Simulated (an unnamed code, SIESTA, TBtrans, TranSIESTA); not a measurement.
# Transport through Pb(111) with the stacking steps - - -, part 3 of 4

Aim: how much does the transmission of Pb(111) with the stacking steps - - - hang on the level of theory, and what does each level cost? The current runs along the third cell vector; the first and last atoms are layers of the leads.

SIESTA 5.4.2, TranSIESTA 5.4.2, TBtrans 5.4.2 and the unnamed code; PBE, numerical atomic orbitals (DZP), PseudoDojo norm-conserving files converted to PSML; other levels are named step by step (the session's first sound run).

So far, transmission at the Fermi level: step 4 (T(E) at 0 V, case PBE, DZP) 1.10; step 5 (unnamed code, PBE, case plane waves) 1.14. Also open channels of the lead: step 4 1.23.

## (6) Self-consistent junction, 0 V, case basis SZP

This step: PBE, numerical atomic orbitals (SZP), PseudoDojo norm-conserving files converted to PSML; open system by non-equilibrium Green functions (TranSIESTA 5.4.2).

Changed here: basis SZP. A smaller basis is cheaper as a rule and a larger one more complete; the conductance shows what that is worth. The electrode was run again at this level first.

DEV.fdf reads:

```
SystemLabel DEV
NumberOfAtoms 15
NumberOfSpecies 1
%block ChemicalSpeciesLabel
  1 82 Pb
%endblock ChemicalSpeciesLabel
LatticeConstant 1.0 Ang
%block LatticeVectors
  3.556747 0.000000 0.000000
  1.778374 3.080233 0.000000
  0.000000 0.000000 43.561078
%endblock LatticeVectors
AtomicCoordinatesFormat Ang
%block AtomicCoordinatesAndAtomicSpecies
  0.000000 0.000000 1.452036 1
  1.778374 1.026744 4.356108 1
  3.556747 2.053489 7.260180 1
  0.000000 0.000000 10.164251 1
  1.778374 1.026744 13.068323 1
  3.556747 2.053489 15.972395 1
  1.778374 1.026744 18.876467 1
  0.000000 0.000000 21.780539 1
  3.556747 2.053489 24.684611 1
  0.000000 0.000000 27.588683 1
  1.778374 1.026744 30.492754 1
  3.556747 2.053489 33.396826 1
  0.000000 0.000000 36.300898 1
  1.778374 1.026744 39.204970 1
  3.556747 2.053489 42.109042 1
%endblock AtomicCoordinatesAndAtomicSpecies
XC.Functional GGA
XC.Authors PBE
PAO.BasisSize SZP
PAO.EnergyShift 0.01 Ry
PAO.SplitNorm 0.15
Mesh.Cutoff 250 Ry
ElectronicTemperature 300 K
Spin non-polarized
MaxSCFIterations 200
SCF.MustConverge true
SCF.DM.Tolerance 0.002
SCF.H.Tolerance 0.03 eV
TS.SCF.DM.Tolerance 0.0001
TS.SCF.H.Tolerance 2.205e-04 Ry
SCF.Mixer.Method Pulay
SCF.Mixer.Weight 0.05
SCF.Mixer.History 10
WriteMullikenPop 1
%block kgrid.MonkhorstPack
  8 0 0 0.0
  0 8 0 0.0
  0 0 2 0.0
%endblock kgrid.MonkhorstPack
%block TS.Elecs
  Left
  Right
%endblock TS.Elecs
%block TS.Elec.Left
  HS ELEC.TSHS
  DM-init bulk
  chemical-potential Left
  semi-inf-direction -A3
  electrode-position 1
  bulk true
  Eta 0.0001 eV
  Out-of-core true
  tbt.Out-of-core false
%endblock TS.Elec.Left
%block TS.Elec.Right
  HS ELEC.TSHS
  DM-init bulk
  chemical-potential Right
  semi-inf-direction +A3
  electrode-position end -1
  bulk true
  Eta 0.0001 eV
  Out-of-core true
  tbt.Out-of-core false
%endblock TS.Elec.Right
%block TS.ChemPots
  Left
  Right
%endblock TS.ChemPots
%block TS.ChemPot.Left
  mu V/2
  contour.eq
    begin
      C-Left
      T-Left
    end
%endblock TS.ChemPot.Left
%block TS.Contour.C-Left
  part circle
  from -40.0 eV + V/2 to -10 kT + V/2
  points 25
  method g-legendre
%endblock TS.Contour.C-Left
%block TS.Contour.T-Left
  part tail
  from prev to inf
  points 10
  method g-fermi
%endblock TS.Contour.T-Left
%block TS.ChemPot.Right
  mu -V/2
  contour.eq
    begin
      C-Right
      T-Right
    end
%endblock TS.ChemPot.Right
%block TS.Contour.C-Right
  part circle
  from -40.0 eV - V/2 to -10 kT - V/2
  points 25
  method g-legendre
%endblock TS.Contour.C-Right
%block TS.Contour.T-Right
  part tail
  from prev to inf
  points 10
  method g-fermi
%endblock TS.Contour.T-Right
TS.Elecs.Neglect.Principal true
TS.Contours.Eq.Pole 2.5 eV
%block TS.Contours.nEq
  neq
%endblock TS.Contours.nEq
%block TS.Contour.nEq.neq
  part line
  from -|V|/2 - 5 kT to |V|/2 + 5 kT
  delta 0.02 eV
  method mid-rule
%endblock TS.Contour.nEq.neq
Diag.ParallelOverK true
SaveElectrostaticPotential true
DM.UseSaveDM true
SolutionMethod transiesta
TS.Voltage 0 eV
TS.SCF.dQ.Converge false
TS.Contours.nEq.Eta 0.005 eV
```

The run is started by

```console
> OMP_NUM_THREADS=1 mpirun -n 4 siesta DEV.fdf > szp.scf0.out
```

The log of the run:

```text
[...]
initatomlists: Number of atoms, orbitals, and projectors:     15   210   270
siesta: k-grid: Number of k-points = 77
ts: Voltage                                         =    0.0000 Volts
Attempting to read DM, EDM from TSDE file... Failed...
Attempting to read DM from file... Failed...
InitMesh: MESH = 30 x 30 x 432 = 388800
[...]
iscf     Eharris(eV)        E_KS(eV)     FreeEng(eV)     dDmax    Ef(eV) dHmax(eV)
[...]
ts-scf:   10   -31985.160595   -31985.196812   -31985.196812  0.000517 -3.607185  0.117061
[...]
ts-scf:   12   -31985.168934   -31985.224403   -31985.224403  0.000731 -3.607185  0.010138
ts-q:   125.578    41.575     0.426    41.575     0.425  0.393E-02
ts-scf:   13   -31985.218969   -31985.221746   -31985.221746  0.000036 -3.607185  0.002863
[...]
SCF Convergence by DM+H criterion
max |DM_out - DM_in|         :     0.0000355780
max |H_out - H_in|      (eV) :     0.0028633911
     Q(TS) - Q(dev)          :     0.0039318499
SCF cycle converged after 13 iterations
Total charge                  [Q]  :    210.00393
Excess charge                [dQ]  :  3.93185E-03
siesta:         Total =  -28714.692288
siesta:         Fermi =      -3.607185
Job completed
```

The open region is not held to a fixed charge; it ends 0.0039 electron over neutrality, which is small.

## (7) Transmission at zero bias, case basis SZP

This step: PBE, numerical atomic orbitals (SZP), PseudoDojo norm-conserving files converted to PSML; open system by non-equilibrium Green functions (TBtrans 5.4.2).

TBT.fdf reads:

```
TS.Voltage 0 eV
%block TBT.k
  14 0 0 0.0
  0 14 0 0.0
  0 0 1 0.0
%endblock TBT.k
%block TBT.Contour.line
  from -1.02 eV to 1.02 eV
  delta 0.04 eV
  method mid-rule
%endblock TBT.Contour.line
TBT.T.Bulk true
TBT.DOS.Gf true
TBT.T.Eig 0
TBT.Elecs.Eta 0.0001 eV
%include DEV.fdf
```

The run is started by

```console
> OMP_NUM_THREADS=1 mpirun -n 4 tbtrans TBT.fdf > szp.tbt0.out
```

The log of the run:

```text
[set-up: chosen lines alone; mixer, timer, moment and ruler lines and repeats of a warning are left out throughout]
                           *  WELCOME TO TBtrans  *
reinit: Reading from file TBT.fdf
reinit: System Label: DEV
tbt: Number of transport k-points = 100
tbt: Electronic temperature (reference)             =  300.0000 K
tbt: No applied bias
tbt:           >> Electrodes <<
tbt: >> Left
tbt:   Chemical shift                               =    0.000000 eV
tbt:   Electronic temperature                       =  300.000000 K
[...]
tbt:   Electronic temperature                       =  300.000000 K
tbt:   Electrode self-energy imaginary Eta          =  0.1000E-03 eV
ts:              >> TBtrans contour <<
 Left principal cell is perfect!
 Right principal cell is perfect!
Region (9): [A]-device
  [ 4 -- 12 ]
  [ 1 -- 3 ]
  [ 4 -- 5 ]
  [ 13 -- 15 ]
  [ 11 -- 12 ]
Region (5): [TRI] device region
tbt: Estimated file size of DEV.TBT.nc: 4.151 MB
[...]
Currents (ensure entire Fermi function window):
Left -> Right, V [V] / I [A]:  0.00000     V /  0.00000     A
Left -> Right, V [V] / P [W]:  0.00000     V /  0.00000     W
```

One spin. Table of transmission by energy, zero at the Fermi level:

```csv
energy (eV),transmission
-1.000,0.960
-0.920,0.972
-0.800,0.979
-0.720,1.04
-0.600,1.12
-0.560,1.15
-0.520,1.13
-0.440,1.12
-0.320,1.03
-0.240,1.02
-0.160,1.05
-0.040,1.11
0.000,1.10
0.040,1.14
0.160,1.09
0.240,1.09
0.320,1.14
0.440,1.19
0.480,1.19
0.520,1.19
0.600,1.12
0.720,1.04
0.800,1.15
0.920,1.17
1.000,1.22
```

The conductance is 1.11 G0, within 0.5 % of that of the case PBE, DZP. Per area that is a resistance of 0.00127 Ω µm², or 0.137 fΩ m² once the contact resistance of the lead's 1.248 channels (thermal mean) is taken off.

## (8) The junction at zero bias, case periodic cell

This step: PBE, numerical atomic orbitals (DZP), PseudoDojo norm-conserving files converted to PSML; periodic run of the junction (SIESTA 5.4.2).

Changed here: periodic cell. A periodic run needs no contour and no self-energies in its cycle; at zero bias it agrees with the open one where the leads screen well.

Changes to DEV.fdf since step 6:

```diff
@@ -32,3 +32,3 @@
 XC.Authors PBE
-PAO.BasisSize SZP
+PAO.BasisSize DZP
 PAO.EnergyShift 0.01 Ry
@@ -40,6 +40,4 @@
 SCF.MustConverge true
-SCF.DM.Tolerance 0.002
-SCF.H.Tolerance 0.03 eV
-TS.SCF.DM.Tolerance 0.0001
-TS.SCF.H.Tolerance 2.205e-04 Ry
+SCF.DM.Tolerance 0.0001
+SCF.H.Tolerance 0.001 eV
 SCF.Mixer.Method Pulay
@@ -137,5 +135,3 @@
 DM.UseSaveDM true
-SolutionMethod transiesta
-TS.Voltage 0 eV
-TS.SCF.dQ.Converge false
-TS.Contours.nEq.Eta 0.005 eV
+SolutionMethod diagon
+TS.HS.Save true
```

The run is started by

```console
> OMP_NUM_THREADS=1 mpirun -n 4 siesta DEV.fdf > periodic.scf0.out
```

The log of the run:

```text
[...]
initatomlists: Number of atoms, orbitals, and projectors:     15   270   270
siesta: k-grid: Number of k-points = 77
Attempting to read DM from file... Failed...
InitMesh: MESH = 30 x 30 x 432 = 388800
[...]
iscf     Eharris(eV)        E_KS(eV)     FreeEng(eV)     dDmax    Ef(eV) dHmax(eV)
[...]
scf:   12   -28715.913234   -28715.911935   -28715.926921  0.003434 -3.152719  0.007901
   scf:   13   -28715.911959   -28715.911949   -28715.926934  0.000287 -3.152485  0.002628
   scf:   14   -28715.911950   -28715.911949   -28715.926935  0.000041 -3.152900  0.002561
   scf:   15   -28715.911950   -28715.911950   -28715.926935  0.000062 -3.152956  0.000920
[...]
SCF Convergence by DM+H criterion
max |DM_out - DM_in|         :     0.0000619072
max |H_out - H_in|      (eV) :     0.0009198816
SCF cycle converged after 15 iterations
siesta:         Total =  -28715.911950
siesta:         Fermi =      -3.152956
Job completed
```

Counted from each run's Fermi level, the end layer's on-site energies lie 0.033 eV from those of the bulk electrode, a small step on average.

## (9) Transmission at zero bias, case periodic cell

This step: PBE, numerical atomic orbitals (DZP), PseudoDojo norm-conserving files converted to PSML; Hamiltonian of the periodic cell between leads' self-energies (TBtrans 5.4.2).

Changes to TBT.fdf since step 7:

```diff
@@ -1,2 +1,3 @@
 TS.Voltage 0 eV
+TBT.HS DEV.TSHS
 %block TBT.k
```

The run is started by

```console
> OMP_NUM_THREADS=1 mpirun -n 4 tbtrans TBT.fdf > periodic.tbt0.out
```

The log of the run:

```text
[set-up: chosen lines alone; mixer, timer, moment and ruler lines and repeats of a warning are left out throughout]
                           *  WELCOME TO TBtrans  *
reinit: Reading from file TBT.fdf
reinit: System Label: DEV
tbt: Number of transport k-points = 100
tbt: Electronic temperature (reference)             =  300.0000 K
tbt: No applied bias
tbt:           >> Electrodes <<
tbt: >> Left
tbt:   Chemical shift                               =    0.000000 eV
tbt:   Electronic temperature                       =  300.000000 K
[...]
tbt:   Electronic temperature                       =  300.000000 K
tbt:   Electrode self-energy imaginary Eta          =  0.1000E-03 eV
ts:              >> TBtrans contour <<
 Left principal cell is perfect!
 Right principal cell is perfect!
Region (9): [A]-device
  [ 4 -- 12 ]
  [ 1 -- 3 ]
  [ 4 -- 5 ]
  [ 13 -- 15 ]
  [ 11 -- 12 ]
Region (5): [TRI] device region
tbt: Estimated file size of DEV.TBT.nc: 5.319 MB
[...]
Currents (ensure entire Fermi function window):
Left -> Right, V [V] / I [A]:  0.00000     V /  0.00000     A
Left -> Right, V [V] / P [W]:  0.00000     V /  0.00000     W
```

One spin. Transmission against energy, zero at the Fermi level:

```csv
energy (eV),transmission
-1.000,0.963
-0.960,0.970
-0.880,0.976
-0.840,0.978
-0.800,0.978
-0.720,1.04
-0.680,1.10
-0.640,1.09
-0.560,1.12
-0.520,1.11
-0.440,1.10
-0.400,1.06
-0.360,1.04
-0.280,0.961
-0.240,1.03
-0.200,1.04
-0.120,1.06
-0.080,1.09
-0.040,1.10
0.000,1.09
0.040,1.14
0.080,1.12
0.120,1.10
0.200,1.07
0.240,1.09
0.280,1.10
0.360,1.16
0.400,1.17
0.440,1.16
0.480,1.18
0.520,1.17
0.560,1.15
0.640,1.11
0.680,1.06
0.720,1.08
0.800,1.16
0.840,1.06
0.880,1.15
0.960,1.21
1.000,1.22
```

The conductance is 1.10 G0, 0.57 % under that of the case PBE, DZP. Per area that is a resistance of 0.00128 Ω µm², or 0.147 fΩ m² once the contact resistance of the lead's 1.248 channels (thermal mean) is taken off.

## (10) Self-consistent junction, 0 V, case basis SZ

This step: PBE, numerical atomic orbitals (SZ), PseudoDojo norm-conserving files converted to PSML; open system by non-equilibrium Green functions (TranSIESTA 5.4.2).

Changed here: basis SZ. A smaller basis is cheaper as a rule and a larger one more complete; the conductance shows what that is worth. The electrode was run again at this level first.

Changes to DEV.fdf since step 8:

```diff
@@ -32,3 +32,3 @@
 XC.Authors PBE
-PAO.BasisSize DZP
+PAO.BasisSize SZ
 PAO.EnergyShift 0.01 Ry
@@ -40,4 +40,6 @@
 SCF.MustConverge true
-SCF.DM.Tolerance 0.0001
-SCF.H.Tolerance 0.001 eV
+SCF.DM.Tolerance 0.002
+SCF.H.Tolerance 0.03 eV
+TS.SCF.DM.Tolerance 0.0001
+TS.SCF.H.Tolerance 2.205e-04 Ry
 SCF.Mixer.Method Pulay
@@ -135,3 +137,5 @@
 DM.UseSaveDM true
-SolutionMethod diagon
-TS.HS.Save true
+SolutionMethod transiesta
+TS.Voltage 0 eV
+TS.SCF.dQ.Converge false
+TS.Contours.nEq.Eta 0.005 eV
```

The run is started by

```console
> OMP_NUM_THREADS=1 mpirun -n 4 siesta DEV.fdf > sz.scf0.out
```

The log of the run:

```text
[...]
initatomlists: Number of atoms, orbitals, and projectors:     15   135   270
siesta: k-grid: Number of k-points = 77
ts: Voltage                                         =    0.0000 Volts
Attempting to read DM, EDM from TSDE file... Failed...
Attempting to read DM from file... Failed...
InitMesh: MESH = 30 x 30 x 432 = 388800
[...]
iscf     Eharris(eV)        E_KS(eV)     FreeEng(eV)     dDmax    Ef(eV) dHmax(eV)
[...]
ts-scf:   10   -32047.597504   -32047.597101   -32047.597101  0.000037 -3.098331  0.003732
[...]
ts-scf:   12   -32047.595238   -32047.596855   -32047.596855  0.000062 -3.098331  0.005167
ts-q:   125.638    41.634     0.365    41.634     0.364  0.838E-03
ts-scf:   13   -32047.597584   -32047.597211   -32047.597211  0.000010 -3.098331  0.000219
[...]
SCF Convergence by DM+H criterion
max |DM_out - DM_in|         :     0.0000101929
max |H_out - H_in|      (eV) :     0.0002186287
     Q(TS) - Q(dev)          :     0.0008383354
SCF cycle converged after 13 iterations
Total charge                  [Q]  :    210.00084
Excess charge                [dQ]  :  8.38335E-04
siesta:         Total =  -28700.366114
siesta:         Fermi =      -3.098331
Job completed
```

The open region is not held to a fixed charge; it ends 8.4e-4 electron over neutrality, which is small.

## (11) T(E) at 0 V, case basis SZ

This step: PBE, numerical atomic orbitals (SZ), PseudoDojo norm-conserving files converted to PSML; open system by non-equilibrium Green functions (TBtrans 5.4.2).

Changes to TBT.fdf since step 9:

```diff
@@ -1,3 +1,2 @@
 TS.Voltage 0 eV
-TBT.HS DEV.TSHS
 %block TBT.k
```

The run is started by

```console
> OMP_NUM_THREADS=1 mpirun -n 4 tbtrans TBT.fdf > sz.tbt0.out
```

The log of the run:

```text
[set-up: chosen lines alone; mixer, timer, moment and ruler lines and repeats of a warning are left out throughout]
                           *  WELCOME TO TBtrans  *
reinit: Reading from file TBT.fdf
reinit: System Label: DEV
tbt: Number of transport k-points = 100
tbt: Electronic temperature (reference)             =  300.0000 K
tbt: No applied bias
tbt:           >> Electrodes <<
tbt: >> Left
tbt:   Chemical shift                               =    0.000000 eV
tbt:   Electronic temperature                       =  300.000000 K
[...]
tbt:   Electronic temperature                       =  300.000000 K
tbt:   Electrode self-energy imaginary Eta          =  0.1000E-03 eV
ts:              >> TBtrans contour <<
 Left principal cell is perfect!
 Right principal cell is perfect!
Region (9): [A]-device
  [ 4 -- 12 ]
  [ 1 -- 3 ]
  [ 4 -- 5 ]
  [ 13 -- 15 ]
  [ 11 -- 12 ]
Region (5): [TRI] device region
tbt: Estimated file size of DEV.TBT.nc: 2.692 MB
[...]
Currents (ensure entire Fermi function window):
Left -> Right, V [V] / I [A]:  0.00000     V /  0.00000     A
Left -> Right, V [V] / P [W]:  0.00000     V /  0.00000     W
```

One spin. Table of transmission by energy, zero at the Fermi level:

```csv
energy (eV),transmission
-1.000,0.972
-0.960,0.976
-0.880,0.982
-0.840,1.01
-0.800,1.05
-0.720,1.10
-0.680,1.14
-0.640,1.24
-0.560,1.15
-0.520,1.15
-0.440,1.10
-0.400,1.07
-0.360,1.05
-0.280,1.04
-0.240,1.05
-0.200,1.06
-0.120,1.10
-0.080,1.11
-0.040,1.11
0.000,1.15
0.040,1.15
0.080,1.14
0.120,1.10
0.200,1.08
0.240,1.10
0.280,1.10
0.360,1.15
0.400,1.14
0.440,1.15
0.520,1.17
0.560,1.16
0.640,1.13
0.680,1.12
0.720,1.06
0.800,1.09
0.840,1.02
0.880,1.08
0.920,1.09
0.960,1.06
1.000,1.11
```

The conductance is 1.13 G0, 2.1 % over that of the case PBE, DZP. Per area that is a resistance of 0.00125 Ω µm², or 0.133 fΩ m² once the contact resistance of the lead's 1.270 channels (thermal mean) is taken off.

## (12) Self-consistent junction, 0 V, case functional LDA

This step: LDA, numerical atomic orbitals (DZP), PseudoDojo norm-conserving files converted to PSML; open system by non-equilibrium Green functions (TranSIESTA 5.4.2).

Changed here: functional LDA. The functional moves the levels of the channel against the Fermi level. The electrode was run again at this level first.

Changes to DEV.fdf since step 10:

```diff
@@ -30,5 +30,5 @@
 %endblock AtomicCoordinatesAndAtomicSpecies
-XC.Functional GGA
-XC.Authors PBE
-PAO.BasisSize SZ
+XC.Functional LDA
+XC.Authors PW92
+PAO.BasisSize DZP
 PAO.EnergyShift 0.01 Ry
```

The run is started by

```console
> OMP_NUM_THREADS=1 mpirun -n 4 siesta DEV.fdf > lda.scf0.out
```

The log of the run:

```text
[...]
initatomlists: Number of atoms, orbitals, and projectors:     15   270   270
siesta: k-grid: Number of k-points = 77
ts: Voltage                                         =    0.0000 Volts
Attempting to read DM, EDM from TSDE file... Failed...
Attempting to read DM from file... Failed...
InitMesh: MESH = 30 x 30 x 432 = 388800
[...]
iscf     Eharris(eV)        E_KS(eV)     FreeEng(eV)     dDmax    Ef(eV) dHmax(eV)
[...]
ts-scf:   46   -31944.344994   -31944.341562   -31944.341562  0.000171 -3.908827  0.012652
[...]
ts-scf:   48   -31944.340732   -31944.340764   -31944.340764  0.000118 -3.908827  0.001324
ts-q:   125.454    41.451     0.551    41.451     0.548  0.428E-02
ts-scf:   49   -31944.339937   -31944.340346   -31944.340346  0.000040 -3.908827  0.000647
[...]
SCF Convergence by DM+H criterion
max |DM_out - DM_in|         :     0.0000404167
max |H_out - H_in|      (eV) :     0.0006473238
     Q(TS) - Q(dev)          :     0.0042809228
SCF cycle converged after 49 iterations
Total charge                  [Q]  :    210.00428
Excess charge                [dQ]  :  4.28092E-03
siesta:         Total =  -28666.039649
siesta:         Fermi =      -3.908827
Job completed
```

The open region is not held to a fixed charge; it ends 0.0043 electron over neutrality, which is small.

## (13) T(E) at 0 V, case functional LDA

This step: LDA, numerical atomic orbitals (DZP), PseudoDojo norm-conserving files converted to PSML; open system by non-equilibrium Green functions (TBtrans 5.4.2).

TBT.fdf is that of step 11.

The run is started by

```console
> OMP_NUM_THREADS=1 mpirun -n 4 tbtrans TBT.fdf > lda.tbt0.out
```

The log of the run:

```text
[set-up: chosen lines alone; mixer, timer, moment and ruler lines and repeats of a warning are left out throughout]
                           *  WELCOME TO TBtrans  *
reinit: Reading from file TBT.fdf
reinit: System Label: DEV
tbt: Number of transport k-points = 100
tbt: Electronic temperature (reference)             =  300.0000 K
tbt: No applied bias
tbt:           >> Electrodes <<
tbt: >> Left
tbt:   Chemical shift                               =    0.000000 eV
tbt:   Electronic temperature                       =  300.000000 K
[...]
tbt:   Electronic temperature                       =  300.000000 K
tbt:   Electrode self-energy imaginary Eta          =  0.1000E-03 eV
ts:              >> TBtrans contour <<
 Left principal cell is perfect!
 Right principal cell is perfect!
Region (9): [A]-device
  [ 4 -- 12 ]
  [ 1 -- 3 ]
  [ 4 -- 5 ]
  [ 13 -- 15 ]
  [ 11 -- 12 ]
Region (5): [TRI] device region
tbt: Estimated file size of DEV.TBT.nc: 5.319 MB
[...]
Currents (ensure entire Fermi function window):
Left -> Right, V [V] / I [A]:  0.00000     V /  0.00000     A
Left -> Right, V [V] / P [W]:  0.00000     V /  0.00000     W
```

One spin. The transmission by energy, zero at the Fermi level:

```csv
energy (eV),transmission
-1.000,0.956
-0.920,0.970
-0.800,0.977
-0.720,1.03
-0.600,1.06
-0.560,1.16
-0.520,1.14
-0.440,1.12
-0.320,1.03
-0.240,0.988
-0.160,1.05
-0.040,1.10
0.000,1.10
0.040,1.13
0.160,1.10
0.240,1.08
0.320,1.10
0.440,1.17
0.520,1.17
0.600,1.10
0.720,1.04
0.800,1.11
0.920,1.15
1.000,1.21
```

The conductance is 1.11 G0, within 0.5 % of that of the case PBE, DZP. Per area that is a resistance of 0.00128 Ω µm², or 0.142 fΩ m² once the contact resistance of the lead's 1.245 channels (thermal mean) is taken off.

[end of part 3 of 4]

[Logs are printed without paths, hosts, clocks, repeated set-up lines and the standing remarks that a program may print on its own settings, such as how far it seeks lower states.]

[Hosts, paths, dates, database ids (printed as entryN), source tags and the programs' standing remarks are cut or masked in the printed files.]

[The hand estimate by Mott's formula is printed only where it lies within 25 % of the full integral.]
